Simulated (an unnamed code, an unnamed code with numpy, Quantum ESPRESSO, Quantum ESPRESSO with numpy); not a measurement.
# Quantum ESPRESSO and the unnamed code on the carriers of Ba2SeS (invented, started as alpha-NaFeO2), part 3 of 4

How far can the band-edge numbers of Ba2SeS (invented, started as alpha-NaFeO2) be trusted? Compute them twice, with different programs.

Quantum ESPRESSO 7.5 and the unnamed code; DFT PBE, scalar-relativistic, plane waves, SG15 norm-conserving pseudopotentials (the session's first sound run).

So far. Step 2 (Ground state, Quantum ESPRESSO): At this level the gap is 2.08 eV on the k-mesh of the self-consistent run, which can miss the band edges. Step 4 (Effective masses, Quantum ESPRESSO): The refined gap is 2.076 eV, within a few meV of the value on the ground-state mesh. Spin–orbit coupling is left out, and with these heavy atoms it can move the edges and change the masses.

### Step 5. Transport from the interpolated bands, Quantum ESPRESSO

Boltzmann transport with one relaxation time: doping only moves the chemical potential, and τ drops out of the Seebeck and Hall coefficients.

This step: DFT PBE, scalar-relativistic, plane waves, SG15 norm-conserving pseudopotentials (Quantum ESPRESSO with numpy post-processing).

This step gave:

| Item | Value |
| --- | --- |
| hole density-of-states mass at 300 K | 1.84 m_e, all valleys |
| electron density-of-states mass at 300 K | 1.15 m_e, all valleys; rough where light |
| gap used | 2.076 eV |

Mean of the diagonal. The Seebeck coefficient by n-type doping:

| n-type doping (cm^-3) | 300 K (μV/K) | 600 K (μV/K) | 900 K (μV/K) |
| --- | --- | --- | --- |
| 1.0e17 | -699 | -786 | -842 |
| 1.0e18 | -500 | -588 | -644 |
| 3.0e18 | -406 | -494 | -549 |
| 1.0e19 | -304 | -391 | -446 |
| 3.0e19 | -214 | -298 | -352 |
| 1.0e20 | -125 | -201 | -253 |
| 3.0e20 | -67.2 | -125 | -170 |
| 1.0e21 | -35.1 | -68.2 | -97.8 |

Mean of the diagonal. Seebeck coefficient against p-type doping:

| p-type doping (cm^-3) | 300 K (μV/K) | 600 K (μV/K) | 900 K (μV/K) |
| --- | --- | --- | --- |
| 1.0e17 | 810 | 948 | 1010 |
| 1.0e18 | 612 | 749 | 812 |
| 3.0e18 | 517 | 655 | 718 |
| 1.0e19 | 415 | 551 | 614 |
| 3.0e19 | 325 | 458 | 520 |
| 1.0e20 | 233 | 357 | 417 |
| 3.0e20 | 162 | 270 | 325 |
| 1.0e21 | 108 | 186 | 228 |

Settings: bands on 12×12×12 points, 1086 star functions (5 a point), sums on 81×81×81; no shift of the gap.

### Step 6. Deformation potentials, Quantum ESPRESSO

Levels of different cells share no zero. Differences between bands need none; single edges are taken against the potential at the nuclei and a deep semicore band.

This step gave:

| Item | Value |
| --- | --- |
| modulus for uniform scaling (Voigt) | 38.8 GPa |
| conduction volume potential | 4.944 eV, from the deepest semicore band |
| valence volume potential | 3.48 eV, from the deepest semicore band |
| bulk modulus | 38.8 GPa |
| volume deformation potential of the gap | 1.464 eV, dE_gap/dlnV |
| pressure coefficient of the gap | -37.7 meV/GPa |

Central differences at +-0.01; hydro per unit volume strain; mean over a degenerate set; potential at the nuclei: smooth potential under a Gaussian of 0.2 Å, mean over atoms; neither reference gives absolute potentials; axial rows are left out, since a level close to the edge can cross it under strain. Deformation, by row:

| strain | band | point | kx (Å⁻¹) | ky (Å⁻¹) | kz (Å⁻¹) | dE/d(strain), from the electrostatic potential at the nuclei (eV) | the same from the deepest semicore band (eV) | lowest branch less the mean (eV) | highest branch less the mean (eV) |
| --- | --- | --- | --- | --- | --- | --- | --- | --- | --- |
| hydro | conduction | F | 0.679 | 0.392 | -0.277 | 3.706 | 4.944 | - | - |
| hydro | valence | Γ | 0 | 0 | 0 | 2.242 | 3.48 | 0 | 0 |

One per cent more volume, by uniform scaling, moves the gap of 2.08 eV by +15 meV.

### Step 7. Bands over the whole zone, the unnamed code

This step: DFT PBE, scalar-relativistic, plane waves, PAW; PAW set soft_1 (unnamed code).

input.yaml reads:

```yaml
crystal:
  lattice:
    - [2.3118981311, 1.3347750081, 7.556345925]
    - [-2.3118981311, 1.3347750081, 7.556345925]
    - [0.0, -2.6695500168, 7.5563459249]
  atoms:
    - { symbol: S, position: [0.0, 0.0, 0.0] }
    - { symbol: Se, position: [0.5, 0.5, 0.5] }
    - { symbol: Ba, position: [0.2527526782, 0.2527526782, 0.2527526782] }
    - { symbol: Ba, position: [0.7472473218, 0.7472473218, 0.7472473218] }
kpoints:
  mp_grid: { grid: [6, 6, 6] }
  band_path:
    path:
      - [[0.0, 0.0, 0.0], [0.5, 0.5, 0.5], [0.81253152, 0.18746848, 0.5]]
      - [[0.5, -0.18746848, 0.18746848], [0.5, 0.0, 0.0], [0.0, 0.0, 0.0], [0.34373424, -0.34373424, 0.0]]
      - [[0.65626576, 0.0, 0.34373424], [0.5, 0.0, 0.5], [0.0, 0.0, 0.0]]
    npoints: 8
hamiltonian:
  xc: pbe
  pseudopotentials: { kind: paw, paw: { folder: soft_1 } }
scf:
  occupations: { method: gaussian, width: 0.01 }
  n_extra_bands: 10
output:
  eigenvalues: true
  boltztrap: { nscf_kmesh: [12, 12, 12] }
checkpoint:
  read: start.run
  write: ck
  compress: false
  write_wavefunctions: false
  write_every: 100000
```

Launch:

```bash
> dft run input.yaml --threads 4 --pin off --max-ram 9216MiB --backend cpu --events-out ev --progress --plain --runs-dir out
```

Numbers of over 12 decimals in the logs are rounded to 6 here.

The log of the run:

```text
Warning: checkpoint.read: basis.xc_grid differs: saved 2, current 1 (points along each axis for each point of the dense box; where the key is left out runs that use forces, runs that use the stress, dielectric runs by a finite field, finite-displacement phonons, runs of phonons.displacement_patterns under a GGA or a meta-GGA, phonons by method: dfpt, dielectric runs by the response, runs on support functions, runs on [...]
[...]
--- Band table (eV; the first three rows and the last of 32) ---
  k-point 0: bands = [... 17 lower, 4.8327, 5.8552, 5.9022, 5.9022, 9.1509, 9.6376, 9.6376, 9.6439, ... 6 higher]
  k-point 1: bands = [... 17 lower, 4.9541, 5.2405, 5.6693, 5.7549, 9.3600, 9.7915, 10.1566, 10.1576, ... 6 higher]
  k-point 2: bands = [... 17 lower, 5.0403, 5.2759, 5.3419, 5.5156, 9.0695, 9.7680, 10.7898, 11.0382, ... 6 higher]
  k-point 31: bands = [... 17 lower, 5.0979, 5.0979, 5.4917, 5.4917, 9.6910, 9.8534, 10.3306, 10.3306, ... 6 higher]
[key lines of the parts left out:]
SCF converged after 2 iterations
Free energy (F): -18278.961035 eV
Fermi energy:    6.942069 eV
```

Wall time 5.7 s (4 threads of AMD EPYC 9R14 (Zen 4), shared host); peak memory 0.76 GiB; 22 s of CPU time.

This step gave:

```yaml
free_energy: -18278.9610 eV
energy_per_atom: -4569.7403 eV
volume_per_atom: 34.98 Å³/atom
gap_on_the_ground_state_mesh: 2.080 eV
direct_gap_on_the_ground_state_mesh: 2.257 eV
```

The electronic bands at the labelled points (eV, zero at the Fermi level of the run; v1 is the highest filled band, c1 the lowest empty one):

| point | v4 | v3 | v2 | v1 | c1 | c2 | c3 | c4 |
| --- | --- | --- | --- | --- | --- | --- | --- | --- |
| Γ | -2.11 | -1.09 | -1.04 | -1.04 | 2.21 | 2.69 | 2.69 | 2.70 |
| halfway | -2.01 | -1.49 | -1.22 | -1.22 | 2.62 | 2.86 | 2.90 | 2.90 |
| T | -1.84 | -1.84 | -1.45 | -1.45 | 2.75 | 2.91 | 3.39 | 3.39 |
| halfway | -1.88 | -1.59 | -1.44 | -1.40 | 2.05 | 2.18 | 3.87 | 3.92 |
| H2 | -1.85 | -1.75 | -1.75 | -1.68 | 2.64 | 2.81 | 3.89 | 4.14 |
| jump to H0 | -1.85 | -1.75 | -1.75 | -1.68 | 2.64 | 2.81 | 3.89 | 4.14 |
| halfway | -1.89 | -1.86 | -1.59 | -1.56 | 2.69 | 2.90 | 3.65 | 3.88 |
| L | -1.87 | -1.84 | -1.75 | -1.53 | 2.18 | 2.33 | 4.40 | 4.82 |
| halfway | -1.97 | -1.70 | -1.45 | -1.31 | 2.23 | 3.19 | 3.36 | 3.73 |
| Γ | -2.11 | -1.09 | -1.04 | -1.04 | 2.21 | 2.69 | 2.69 | 2.70 |
| halfway | -1.91 | -1.70 | -1.70 | -1.34 | 2.75 | 3.12 | 3.31 | 3.35 |
| S0 | -1.85 | -1.76 | -1.74 | -1.64 | 2.63 | 3.24 | 3.37 | 4.24 |
| jump to S2 | -1.85 | -1.76 | -1.74 | -1.64 | 2.63 | 3.24 | 3.37 | 4.24 |
| halfway | -2.01 | -1.68 | -1.59 | -1.44 | 1.51 | 3.68 | 4.00 | 5.00 |
| F | -2.08 | -1.68 | -1.25 | -1.22 | 1.04 | 4.11 | 4.34 | 4.58 |
| halfway | -1.84 | -1.79 | -1.65 | -1.49 | 2.25 | 2.84 | 3.49 | 3.50 |
| Γ | -2.11 | -1.09 | -1.04 | -1.04 | 2.21 | 2.69 | 2.69 | 2.70 |

The path shows an indirect gap of 2.08 eV (valence top at Γ, conduction bottom at F). The least direct gap is 2.26 eV.

### Step 8. Effective masses, the unnamed code

input.yaml, the sections that differ from step 7:

```yaml
kpoints:
  mp_grid: { grid: [6, 6, 6] }
output:
  eigenvalues: true
  eigenstates:
    kpoints:
      - [0.0, -0.5, -0.5]
      - [0.0029436, -0.5029436, -0.5]
      - [0.001699488, -0.498300512, -0.503398977]
      - [0.009621038, -0.490378962, -0.490378962]
      - [0.003283159, -0.50087972, -0.502403439]
      - [0.00087972, -0.503283159, -0.497596561]
      - [0.008884541, -0.495278338, -0.493196898]
      - [-0.004721662, -0.508884541, -0.506803102]
      [... 151 more points cut here ...]
# crystal, hamiltonian, scf, checkpoint: as in step 7
```

The log of the run:

```text
[...]
Crystal: 4 atoms, lattice volume = 139.907 Å³
Basis set: ecut = 420 eV, 2743 PW (Γ), FFT grids on a1−a2, a2, −a2+a3
Bands: 31, of which v1, the nominal top of the filled ones, is band 21 counted from 1 (20 counted from 0)
Symmetry: 12 space group operations
[...]
k-points: 32 of 216
[...]
--- Band table (eV; the first three rows and the last of 32) ---
  k-point 0: bands = [... 17 lower, 4.8327, 5.8552, 5.9022, 5.9022, 9.1509, 9.6376, 9.6376, 9.6439, ... 6 higher]
  k-point 1: bands = [... 17 lower, 4.9541, 5.2405, 5.6693, 5.7549, 9.3600, 9.7915, 10.1566, 10.1576, ... 6 higher]
  k-point 2: bands = [... 17 lower, 5.0403, 5.2759, 5.3419, 5.5156, 9.0695, 9.7680, 10.7898, 11.0382, ... 6 higher]
  k-point 31: bands = [... 17 lower, 5.0979, 5.0979, 5.4917, 5.4917, 9.6910, 9.8534, 10.3306, 10.3306, ... 6 higher]
[key lines of the parts left out:]
SCF converged after 2 iterations
Free energy (F): -18278.961035 eV
Fermi energy:    6.942069 eV
```

It took 4.8 s on 4 threads; peak memory 0.73 GiB; 18 s of CPU time.

Numbers from this step:

- gap: 2.080 eV
- least direct gap at the extrema: 2.257 eV

Principal masses from central differences at 0.008 and 0.03 1/Å; none where several bands meet, where no mass tensor could be fitted or where the gap at the point is too small for a parabola. Band extrema:

| band | point | k1 | k2 | k3 | valleys in the zone | degeneracy | E - E_VBM (eV) | direct gap there (eV) | m1 (m_e) | m2 (m_e) | m3 (m_e) | DOS mass of one valley (m_e) | conductivity mass (m_e) | non-parabolicity (1/eV) |
| --- | --- | --- | --- | --- | --- | --- | --- | --- | --- | --- | --- | --- | --- | --- |
| conduction | F | 0 | -0.5 | -0.5 | 3 | 1 | 2.08 | 2.257 | 0.325 | 0.329 | 1.31 | 0.52 | 0.436 | - |
| valence | Γ | 0 | 0 | 0 | 1 | 2 | 0 | 3.249 | - | - | - | - | - | - |
| valence | F | 0 | -0.5 | -0.5 | 3 | 1 | -0.1769 | 2.257 | 0.364 | 0.835 | 14.2 | 1.63 | 0.748 | - |

Cartesian directions of the cell. Directional masses, by row:

| band | point | branch from the edge | offset from the edge (eV) | m along 100 (m_e) | m along 010 (m_e) | m along 001 (m_e) | m along 110 (m_e) | m along 101 (m_e) | m along 011 (m_e) | m along 111 (m_e) |
| --- | --- | --- | --- | --- | --- | --- | --- | --- | --- | --- |
| conduction | F | 1 | 0 | 0.523 | 0.372 | 0.439 | 0.615 | 0.858 | 0.514 | 1.15 |
| valence | Γ | 1 | 0 | 1.22 | 1.19 | 0.812 | 1.2 | 1.24 | 0.622 | 1.89 |
| valence | Γ | 2 | 0 | 0.292 | 0.292 | 0.812 | 0.292 | 0.395 | 0.576 | 0.321 |
| valence | Γ | 3 | 0.0471 | 0.762 | 0.76 | 0.333 | 0.761 | 0.463 | 0.464 | 0.533 |
| valence | F | 1 | 0 | 1 | 0.461 | 1.18 | 1.67 | 2.14 | 0.823 | 5.08 |
| valence | F | 2 | 0.0311 | 0.929 | 0.812 | 0.545 | 0.996 | 2.72 | 1.09 | 6.99 |

The refined gap is 2.080 eV, within a few meV of the value on the ground-state mesh. Spin–orbit coupling is left out, and with these heavy atoms it can move the edges and change the masses.

### Step 9. Transport from the interpolated bands, the unnamed code

This step: DFT PBE, scalar-relativistic, plane waves, PAW; PAW set soft_1 (unnamed code with numpy post-processing).

This step gave:

- hole density-of-states mass at 300 K: 1.85 m_e, all valleys
- gap used: 2.080 eV

Mean of the diagonal. Table of Seebeck coefficient by n-type doping:

| n-type doping (cm^-3) | 300 K (μV/K) | 600 K (μV/K) | 900 K (μV/K) |
| --- | --- | --- | --- |
| 1.0e17 | -699 | -787 | -842 |
| 1.0e18 | -500 | -588 | -644 |
| 3.0e18 | -406 | -494 | -549 |
| 1.0e19 | -304 | -391 | -446 |
| 3.0e19 | -214 | -298 | -352 |
| 1.0e20 | -125 | -201 | -253 |
| 3.0e20 | -67.4 | -125 | -170 |
| 1.0e21 | -35.1 | -68.3 | -97.9 |

Mean of the diagonal. Seebeck coefficient against p-type doping:

| p-type doping (cm^-3) | 300 K (μV/K) | 600 K (μV/K) | 900 K (μV/K) |
| --- | --- | --- | --- |
| 1.0e17 | 811 | 949 | 1011 |
| 1.0e18 | 613 | 750 | 813 |
| 3.0e18 | 519 | 656 | 718 |
| 1.0e19 | 416 | 552 | 615 |
| 3.0e19 | 326 | 459 | 520 |
| 1.0e20 | 234 | 358 | 417 |
| 3.0e20 | 163 | 271 | 325 |
| 1.0e21 | 108 | 186 | 228 |

Settings: bands on 12×12×12 points, 1086 star functions (5 a point), sums on 81×81×81; no shift of the gap.

The thermal density-of-states mass of electrons, 1.1 mₑ, agrees with 1.1 mₑ from the curvature and the valley count.

### Step 10. Deformation potentials, the unnamed code

This step gave:

```
conduction volume potential             : 1.61 eV, from the deepest semicore band
valence volume potential                : 0.129 eV, from the deepest semicore band
longitudinal constants                  : 67.2, 67.2, 61.5 GPa, along x, y and z of the run's Cartesian frame, ions relaxed
volume deformation potential of the gap : 1.48 eV, dE_gap/dlnV
pressure coefficient of the gap         : -38.2 meV/GPa
```

Central differences at +-0.005; hydro per unit volume strain; mean over a degenerate set; potential at the nuclei: smooth potential under a Gaussian of 0.2 Å, mean over atoms; neither reference gives absolute potentials; axial rows are left out, since a level close to the edge can cross it under strain. Deformation, by row:

| strain | band | point | kx (Å⁻¹) | ky (Å⁻¹) | kz (Å⁻¹) | dE/d(strain), from the electrostatic potential at the nuclei (eV) | the same from the deepest semicore band (eV) | lowest branch less the mean (eV) | highest branch less the mean (eV) |
| --- | --- | --- | --- | --- | --- | --- | --- | --- | --- |
| hydro | conduction | F | 0.679 | 0.392 | -0.277 | - | 1.61 | - | - |
| hydro | valence | Γ | 0 | 0 | 0 | - | 0.129 | 0 | 0 |

One per cent more volume, by uniform scaling, moves the gap of 2.08 eV by +15 meV.

(Continued in part 4 of 4.)

[Launcher and loader lines and one remark on files are left out of these logs.]

[Logs are printed without paths, hosts, clocks, repeated set-up lines and the standing remarks that a program may print on its own settings, such as how far it seeks lower states.]

[Hosts, paths, dates, database ids (printed as entryN), source tags and the programs' standing remarks are cut or masked in the printed files.]
